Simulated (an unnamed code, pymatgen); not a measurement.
# An unknown phase: cell and symmetry from its lines

Radiation: Cu Kα1 X-rays, λ = 1.54056 Å. One phase. Its formula is Ba6Mo.

Calculated pattern (pymatgen): kinematic powder X-ray diffraction, neutral independent atoms without anomalous dispersion, Lorentz-polarisation factor of an unpolarised beam without monochromator, isotropic B of 0.17 Å² (Ba) and 0.19 Å² (Mo). Listed are lines of intensity 1 or more between 5° and 80°.

```
2θ (°)   d (Å)      I
13.830  6.3978    6.6
15.983  5.5407    9.7
22.677  3.9178    8.6
26.658  3.3412    4.2
27.867  3.1989  100.0
32.287  2.7703   50.8
35.275  2.5422    1.9
36.223  2.4779    5.1
39.819  2.2620    3.9
42.347  2.1326    1.5
46.309  1.9589   36.2
48.565  1.8731    1.5
49.299  1.8469    2.6
52.160  1.7521    1.8
54.914  1.6706   43.1
57.578  1.5995   12.4
60.166  1.5367    1.2
62.688  1.4808    2.1
67.572  1.3852    5.8
69.948  1.3438    1.5
72.289  1.3059    1.0
74.600  1.2711   17.3
76.885  1.2389   15.9
79.149  1.2091    1.1
```

**Task.** Index the lines, give the cell and say what the absences tell of the space group.

Take 1/d² = (2 sin θ/λ)² for each line. The values are whole multiples N of one number, 0.008144 Å⁻², so the metric is cubic with N = h² + k² + l².

```
2θ (°)  1/d² (Å⁻²)   N       hkl  a = d√N (Å)
13.830     0.02443   3       111      11.0814
15.983     0.03258   4       200      11.0811
22.677     0.06515   8       220      11.0815
26.658     0.08958  11       311      11.0814
27.867     0.09772  12       222      11.0813
32.287     0.13030  16       400      11.0814
35.275     0.15473  19       331      11.0813
36.223     0.16287  20       420      11.0812
39.819     0.19545  24       422      11.0813
42.347     0.21988  27  511, 333      11.0813
46.309     0.26059  32       440      11.0815
48.565     0.28503  35       531      11.0813
49.299     0.29317  36  442, 600      11.0814
52.160     0.32574  40       620      11.0814
```

(The table shows the first 14 lines; the rest index alike.) Cell: a = 11.0814 Å; volume 1360.7 Å³.

All indices obey h, k, l all odd or all even, so the lattice is face-centred (F). The space group sets no further condition on zones or rows. Absences alone leave F23, Fm-3, F432, F-43m and Fm-3m; intensities must choose among them.

In the model, 4 formula units of Ba6Mo fill the cell, 48.6 Å³ a site, density 4.49 g/cm³.

The structure behind the pattern is Ba₆Mo in Fm-3m (no. 225):

```
site  atom  x    y    z
 24d    Ba  0  3/4  3/4
  4a    Mo  0    0    0
```

The structure is made up (other elements in a known structure type) and was relaxed with DFT (PBE) in that symmetry; it need not be stable.

Run times and hardware (Ba6Mo), all on 4 threads of AMD EPYC 7B13 (Zen 3), shared host:

| program | run | level | atoms | k-mesh | cutoff | wall time |
| --- | --- | --- | --- | --- | --- | --- |
| pymatgen | X-ray powder pattern | – | – | – | – | 2.2 s |
| unnamed code | cell relaxation | PBE | 7 | 4×4×4 | 420 eV | 12 s |

[Logs are printed without paths, hosts, clocks, repeated set-up lines and the standing remarks that a program may print on its own settings, such as how far it seeks lower states.]

[A formula made up here can match a known compound.]
